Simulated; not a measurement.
# Electron scattering at the Σ3 (112) boundary in fcc Rh, starting shift (0, 0.5), part 3 of 3

Aim: the relaxed structure and the specific resistance of the Σ3 (112) boundary in fcc Rh, starting shift (0, 0.5).

unnamed code; plane-wave DFT, PBE, PAW files; relaxation of a bicrystal slab with its lowest layers held; PAW set soft_1 (the session's first sound run).

So far. Step 3 (Transmission across the boundary): Over the solved energies the transmission per spin lies between 2.75 and 2.97, out of 5.23 channels of the lead on average (up to 5.36). Step 4 (Specific resistance): Averaged over the energies near the Fermi level, 53.9 % of the channels pass, which makes 0.373 fΩ m².

### Step 5. Single-crystal slab for reference

The free faces cost energy too. A single-crystal slab with the same faces and held layers is relaxed, so that they cancel.

This step: plane-wave DFT, PBE, PAW files; relaxation of a single-crystal slab with its lowest layers held; PAW set soft_1.

System of this step: Rh slab, plane (1, 1, 2). The cell holds 25 atoms: 25 Rh. Its edges and angles: a = 2.689 Å, b = 6.587 Å, c = 29.631 Å, α = 90.0°, β = 90.0°, γ = 90.0°. It derives from Rh. Vacuum lies along c.

Input file input.yaml:

```yaml
crystal:
  lattice:
    - [2.6891977995, 0.0, 0.0]
    - [0.0, 6.5871624263, 0.0]
    - [0.0, 0.0, 29.6313088808]
  atoms:
    - { symbol: Rh, position: [0.9999999996, 1.0e-10, 0.1687404367] }
    - { symbol: Rh, position: [0.4999999996, 0.6666666668, 0.19493923] }
    - { symbol: Rh, position: [0.9999999996, 0.3333333334, 0.2211380233] }
    - { symbol: Rh, position: [0.4999999996, 1.0e-10, 0.2473368166] }
    - { symbol: Rh, position: [0.9999999996, 0.6666666668, 0.2735356099] }
    - { symbol: Rh, position: [0.4999999996, 0.3333333334, 0.2997344032] }
    - { symbol: Rh, position: [0.9999999997, 1.0e-10, 0.3259331965] }
    - { symbol: Rh, position: [0.4999999997, 0.6666666668, 0.3521319898] }
    - { symbol: Rh, position: [0.9999999997, 0.3333333334, 0.3783307831] }
    - { symbol: Rh, position: [0.4999999997, 1.0e-10, 0.4045295764] }
    - { symbol: Rh, position: [0.9999999997, 0.6666666667, 0.4307283697] }
    - { symbol: Rh, position: [0.4999999998, 0.3333333334, 0.456927163] }
    - { symbol: Rh, position: [0.9999999998, 1.0e-10, 0.4831259563] }
    - { symbol: Rh, position: [0.4999999998, 0.6666666667, 0.5093247496] }
    - { symbol: Rh, position: [0.9999999998, 0.3333333334, 0.5355235429] }
    - { symbol: Rh, position: [0.4999999998, 0.0, 0.5617223362] }
    - { symbol: Rh, position: [0.9999999999, 0.6666666667, 0.5879211295] }
    - { symbol: Rh, position: [0.4999999999, 0.3333333334, 0.6141199229] }
    - { symbol: Rh, position: [0.9999999999, 0.0, 0.6403187162] }
    - { symbol: Rh, position: [0.4999999999, 0.6666666667, 0.6665175095] }
    - { symbol: Rh, position: [0.9999999999, 0.3333333334, 0.6927163028] }
    - { symbol: Rh, position: [0.4999999999, 0.0, 0.7189150961] }
    - { symbol: Rh, position: [1.0, 0.6666666667, 0.7451138894] }
    - { symbol: Rh, position: [0.5, 0.3333333333, 0.7713126827] }
    - { symbol: Rh, position: [0.0, 0.0, 0.797511476] }
kpoints:
  mp_grid: { grid: [9, 4, 1] }
hamiltonian:
  xc: pbe
  pseudopotentials: { kind: paw, paw: { folder: soft_1 } }
scf:
  occupations: { method: fermi_dirac, width: 0.1 }
relax:
  f_tol: 0.03
  max_steps: 80
  constraints: [{ sites: [0, 1, 2, 3] }]
```

Command:

```bash
dft run input.yaml --threads 4 --pin off --max-ram 15360MiB --backend cpu --events-out ev --progress --plain --runs-dir out
```

Numbers of over 12 decimals in the logs are rounded to 6 here.

Log:

```text
Warning: crystal.symmetry: narrowed to the stabiliser of the relax constraints — unitary ops 4 → 2; lowered at sites 0, 1, 2, 3, 21, 22, 23, 24 (the operations that carried what is held of a site onto what its image site leaves free; the constrained walk keeps no symmetry that its constraints do not admit)
[...]
Crystal: 25 atoms, lattice volume = 524.894 Å³
Basis set: ecut = 420 eV, 10321 PW (Γ), exchange–correlation on 36×90×400 points (8 copies of the dense FFT grid, shifted against one another)
Bands: 255, of which v1, the nominal top of the filled ones, is band 213 counted from 1 (212 counted from 0)
Symmetry: 2 space group operations
k-points: 15 of 36 (time reversal used)
[...]
SCF iter   1: F=—  HF=-160079.975637 eV  |F-HF|=—  |Δ(HF+E_count)|=         —  Δρ=8.51e-2  dr2=5.16e1  ethr=3.10e-3  ⟨swp⟩=6.1  Hψ=13012  notcnv=0  defer=76
[...]
SCF iter   9: F=-160068.569640 eV  HF=-160068.569648 eV  |F-HF|=8.59e-6  |Δ(HF+E_count)|=   8.99e-6  Δρ=3.68e-5  dr2=1.16e-5  ethr=5.29e-9  ⟨swp⟩=4.9  Hψ=12688  notcnv=0
SCF 1 converged in 9 iterations: F = -160068.569640 eV  dr2 = 1.16e-5
[...]
relax step   1: F+E_penalty+E_count = -160068.56963982 eV  Δ(F+E_penalty+E_count) = +0.000e0 eV  max|allowed force component| = 5.763e-1 eV/Å  Δτ_max = 0.0000 Å  (9 SCF iters, dr2 threshold 2.25e-5 eV, accepted)
[...]
SCF iter   7: F=-160068.645257 eV  HF=-160068.645262 eV  |F-HF|=4.98e-6  |Δ(HF+E_count)|=   2.52e-6  Δρ=1.58e-5  dr2=5.97e-6  ethr=4.88e-9  ⟨swp⟩=4.4  Hψ=11471  notcnv=0
SCF 2 converged in 7 iterations: F = -160068.645257 eV  dr2 = 5.97e-6
[...]
relax step   2: F+E_penalty+E_count = -160068.64525653 eV  Δ(F+E_penalty+E_count) = -7.562e-2 eV  max|allowed force component| = 3.223e-1 eV/Å  Δτ_max = 0.1942 Å  (7 SCF iters, dr2 threshold 2.08e-5 eV, accepted)
SCF iter   1: F=—  HF=-160068.662766 eV  |F-HF|=—  |Δ(HF+E_count)|=         —  Δρ=2.52e-3  dr2=1.08e-1  ethr=1.35e-4  ⟨swp⟩=3.3  Hψ=6949  notcnv=0  defer=152
[...]
SCF iter   6: F=-160068.656823 eV  HF=-160068.656827 eV  |F-HF|=3.98e-6  |Δ(HF+E_count)|=   8.50e-7  Δρ=2.09e-5  dr2=4.95e-6  ethr=1.53e-9  ⟨swp⟩=4.8  Hψ=12919  notcnv=0
SCF 3 converged in 6 iterations: F = -160068.656823 eV  dr2 = 4.95e-6
relax step   3: F+E_penalty+E_count = -160068.65682269 eV  Δ(F+E_penalty+E_count) = -1.157e-2 eV  max|allowed force component| = 5.886e-2 eV/Å  Δτ_max = 0.0311 Å  (6 SCF iters, dr2 threshold 6.49e-6 eV, accepted)
SCF iter   1: F=—  HF=-160068.659699 eV  |F-HF|=—  |Δ(HF+E_count)|=         —  Δρ=8.74e-4  dr2=7.16e-3  ethr=3.97e-5  ⟨swp⟩=3.4  Hψ=6840  notcnv=0  defer=152
[...]
SCF iter   7: F=-160068.657272 eV  HF=-160068.657272 eV  |F-HF|=1.55e-8  |Δ(HF+E_count)|=   1.68e-8  Δρ=1.22e-6  dr2=2.01e-8  ethr=2.35e-11  ⟨swp⟩=4.5  Hψ=12220  notcnv=0
SCF 4 converged in 7 iterations: F = -160068.657272 eV  dr2 = 2.01e-8
relax step   4: F+E_penalty+E_count = -160068.65727157 eV  Δ(F+E_penalty+E_count) = -4.489e-4 eV  max|allowed force component| = 1.419e-2 eV/Å  Δτ_max = 0.0099 Å  (7 SCF iters, accepted)
SCF converged after 7 iterations
Free energy (F): -160068.657272 eV
[...]
Internal energy: -160067.419876 eV  (E = F + TS)
E sigma→0 (E₀):  -160068.038574 eV
Entropy (-TS):   -1.237396 eV (-49.496 meV/atom)
Fermi energy:    12.986589 eV
[...]
--- Forces (eV/Å), atoms counted from 1 ---
  atom   1  Rh     0.00000000    -0.16158921     0.58770067
  atom   2  Rh     0.00000000     0.12163835     0.11743253
  atom   3  Rh    -0.00000000     0.08149144    -0.42257579
  atom   4  Rh    -0.00000000    -0.03310254    -0.28005257
  atom   5  Rh     0.00000000    -0.00123039     0.00172171
  atom   6  Rh    -0.00000000    -0.00070452    -0.00045266
  atom   7  Rh    -0.00000000     0.00001287    -0.00211516
  atom   8  Rh     0.00000000     0.00004871    -0.00297660
  atom   9  Rh     0.00000000    -0.00070758    -0.00075267
  atom  10  Rh     0.00000000    -0.00084782     0.00038615
  atom  11  Rh    -0.00000000    -0.00041557     0.00097380
  atom  12  Rh     0.00000000     0.00026301    -0.00124819
  atom  13  Rh    -0.00000000     0.00002439    -0.00027125
  atom  14  Rh     0.00000000    -0.00052556     0.00292889
  atom  15  Rh     0.00000000    -0.00157806    -0.00061146
  atom  16  Rh    -0.00000000    -0.00080284    -0.00248650
  atom  17  Rh    -0.00000000    -0.00020209    -0.00110680
  atom  18  Rh    -0.00000000     0.00246228     0.00100832
  atom  19  Rh     0.00000000    -0.00003532     0.00920178
  atom  20  Rh     0.00000000     0.00040360     0.00053365
  atom  21  Rh    -0.00000000    -0.00571782    -0.00279042
  atom  22  Rh    -0.00000000     0.00228700    -0.01199242
  atom  23  Rh     0.00000000    -0.00461156     0.01418908
  atom  24  Rh     0.00000000     0.00924775    -0.00288437
  atom  25  Rh     0.00000000    -0.00580543    -0.00375455
  max |Σ_I F_I| component: 5.18e-6 eV/Å
--- Relaxed structure (4 steps of the walk, 4 accepted, 0 SCFs on fresh bases) ---
  F+E_penalty+E_count = -160068.65727157 eV   max|allowed force component| = 1.419e-2 eV/Å
  atoms:
    - { symbol: Rh, position: [1.0, 5.0e-11, 0.168740436682] }
    - { symbol: Rh, position: [0.5, 0.66666666675, 0.194939] }
    - { symbol: Rh, position: [1.0, 0.33333333335, 0.221138] }
    - { symbol: Rh, position: [0.5, 5.0e-11, 0.247337] }
    - { symbol: Rh, position: [1.0, 0.663481, 0.273560] }
    - { symbol: Rh, position: [0.5, 0.331165, 0.300015] }
    - { symbol: Rh, position: [1.0, -0.00133595, 0.326185] }
    - { symbol: Rh, position: [0.5, 0.665393, 0.352539] }
    - { symbol: Rh, position: [1.0, 0.331205, 0.379258] }
    - { symbol: Rh, position: [0.5, -0.00279649, 0.406042] }
    - { symbol: Rh, position: [1.0, 0.663413, 0.432260] }
    - { symbol: Rh, position: [0.5, 0.330336, 0.458828] }
    - { symbol: Rh, position: [1.0, -0.00323802, 0.485331] }
    - { symbol: Rh, position: [0.5, 0.663340, 0.512066] }
    - { symbol: Rh, position: [1.0, 0.330176, 0.538505] }
    - { symbol: Rh, position: [0.5, -0.00370554, 0.564604] }
    - { symbol: Rh, position: [1.0, 0.662611, 0.591795] }
    - { symbol: Rh, position: [0.5, 0.328321, 0.618071] }
    - { symbol: Rh, position: [1.0, -0.00549895, 0.644479] }
    - { symbol: Rh, position: [0.5, 0.662241, 0.671411] }
    - { symbol: Rh, position: [1.0, 0.330484, 0.696622] }
    - { symbol: Rh, position: [0.5, -0.00676535, 0.723079] }
    - { symbol: Rh, position: [1.0, 0.659515, 0.751875] }
    - { symbol: Rh, position: [0.5, 0.327721, 0.774695] }
    - { symbol: Rh, position: [8.943303853501594e-18, 0.000156673, 0.799377] }
```

Run time: 4.5 min. Hardware: 4 threads of Arm Neoverse V1, shared host; peak memory 3.2 GiB; 18 min of CPU time.

The steps of the relaxation:

| step | energy less that of the first step (eV) | largest force component (eV/Å) |
| --- | --- | --- |
| 1 | 0.0000 | 0.5763 |
| 2 | -0.0756 | 0.3223 |
| 3 | -0.0872 | 0.0589 |
| 4 | -0.0876 | 0.0142 |

The atoms that moved most (Å):

| atom | dx | dy | dz | length |
| --- | --- | --- | --- | --- |
| Rh23 | 0.000 | -0.047 | 0.200 | 0.206 |
| Rh20 | 0.000 | -0.029 | 0.145 | 0.148 |
| Rh22 | 0.000 | -0.045 | 0.123 | 0.131 |
| Rh19 | 0.000 | -0.036 | 0.123 | 0.128 |
| Rh18 | 0.000 | -0.033 | 0.117 | 0.122 |
| Rh17 | 0.000 | -0.027 | 0.115 | 0.118 |
| Rh21 | 0.000 | -0.019 | 0.116 | 0.117 |
| Rh24 | 0.000 | -0.037 | 0.100 | 0.107 |

Final coordinates:

```xyz
25
Lattice="2.6892 0.0000 0.0000 0.0000 6.5872 0.0000 0.0000 0.0000 29.6313" Properties=species:S:1:pos:R:3
Rh    2.6892    0.0000    5.0000
Rh    1.3446    4.3914    5.7763
Rh    2.6892    2.1957    6.5526
Rh    1.3446    0.0000    7.3289
Rh    2.6892    4.3705    8.1059
Rh    1.3446    2.1814    8.8898
Rh    2.6892   -0.0088    9.6653
Rh    1.3446    4.3831   10.4462
Rh    2.6892    2.1817   11.2379
Rh    1.3446   -0.0184   12.0316
Rh    2.6892    4.3700   12.8084
Rh    1.3446    2.1760   13.5957
Rh    2.6892   -0.0213   14.3810
Rh    1.3446    4.3695   15.1732
Rh    2.6892    2.1749   15.9566
Rh    1.3446   -0.0244   16.7299
Rh    2.6892    4.3647   17.5356
Rh    1.3446    2.1627   18.3143
Rh    2.6892   -0.0362   19.0968
Rh    1.3446    4.3623   19.8948
Rh    2.6892    2.1770   20.6418
Rh    1.3446   -0.0446   21.4258
Rh    2.6892    4.3443   22.2790
Rh    1.3446    2.1588   22.9552
Rh    0.0000    0.0010   23.6866
```

This step gave:

| Item | Value |
| --- | --- |
| free energy | -160068.6573 eV |
| energy at zero smearing | -160068.0386 eV |
| Fermi energy | 12.99 eV |

The largest force component on a free atom ends at 0.014 eV/Å, under the tolerance of 0.03, after 4 steps.

### Step 6. Bulk reference

The perfect crystal gives the energy per atom, for the atoms by which bicrystal and slab differ.

This step: plane-wave DFT, PBE, PAW files; bulk reference; PAW set soft_1.

System of this step: Rh. Symmetry: Fm-3m, No. 225, cubic system. The conventional cell has a = 3.803 Å, b = 3.803 Å, c = 3.803 Å, α = 90.00°, β = 90.00°, γ = 90.00°. Nearest to Rh lie 12 Rh at 2.69 Å.

input.yaml, the sections that differ from step 5:

```yaml
crystal:
  lattice:
    - [0.0, 1.90155, 1.90155]
    - [1.90155, 0.0, 1.90155]
    - [1.90155, 1.90155, 0.0]
  atoms:
    - { symbol: Rh, position: [0.0, 0.0, 0.0] }
kpoints:
  mp_grid: { grid: [20, 20, 20] }
# hamiltonian, scf: as in step 5
# relax: removed
```

Log:

```text
[...]
Crystal: 1 atoms, lattice volume = 13.752 Å³
Basis set: ecut = 420 eV, 283 PW (Γ)
Bands: 13, of which v1, the nominal top of the filled ones, is band 9 counted from 1 (8 counted from 0)
Symmetry: 48 space group operations
[...]
k-points: 256 of 8000
[...]
SCF iter   1: F=—  HF=-6403.420357 eV  |F-HF|=—  |Δ(HF+E_count)|=         —  Δρ=1.10e-1  dr2=1.56e0  ethr=3.10e-3  ⟨swp⟩=5.0  Hψ=17920  notcnv=0
[...]
SCF iter   6: F=-6402.953235 eV  HF=-6402.953235 eV  |F-HF|=1.15e-10  |Δ(HF+E_count)|=   1.45e-7  Δρ=6.01e-6  dr2=1.55e-9  ethr=5.88e-10  ⟨swp⟩=2.0  Hψ=6594  notcnv=0
SCF 1 converged in 6 iterations: F = -6402.953235 eV  dr2 = 1.55e-9
[...]
SCF converged after 6 iterations
Free energy (F): -6402.953235 eV
[...]
Internal energy: -6402.909552 eV  (E = F + TS)
E sigma→0 (E₀):  -6402.931393 eV
Entropy (-TS):   -0.043682 eV (-43.682 meV/atom)
Fermi energy:    22.404899 eV
[...]
```

Wall time 0.71 s (4 threads); peak memory 0.29 GiB; 2.3 s of CPU time.

Numbers from this step:

```
free energy             : -6402.9532 eV
energy at zero smearing : -6402.9314 eV
Fermi energy            : 22.40 eV
```

### Step 7. Boundary energy

This step: plane-wave DFT, PBE, PAW files; bicrystal less single-crystal slab less bulk atoms, a boundary area; PAW set soft_1.

Numbers from this step:

* excess energy of the cell: 1.078 eV
* boundary energy: 0.9749 J/m²

The boundary costs 0.97 J/m².

By hand: 1.08 eV / 17.71 Å² × 16.02 = 0.975 J/m².

### Step 8. Summary of results

| Item | Value |
| --- | --- |
| specific resistance of the boundary | 0.373 fΩ m² |
| share of channels that pass | 0.539 |
| boundary energy | 0.975 J/m² |

In words: The boundary has a specific resistance of 0.37 fΩ m² and an energy of 0.97 J/m². The boundary reflects 46 % of the channels; 0.37 fΩ m² is 3.7×10⁻¹² Ω·cm². One starting structure was relaxed; another shift or atom count at the boundary may lie lower.

[Logs are printed without paths, hosts, clocks, repeated set-up lines and the standing remarks that a program may print on its own settings, such as how far it seeks lower states.]

[Hosts, paths, dates, database ids (printed as entryN), source tags and the programs' standing remarks are cut or masked in the printed files.]
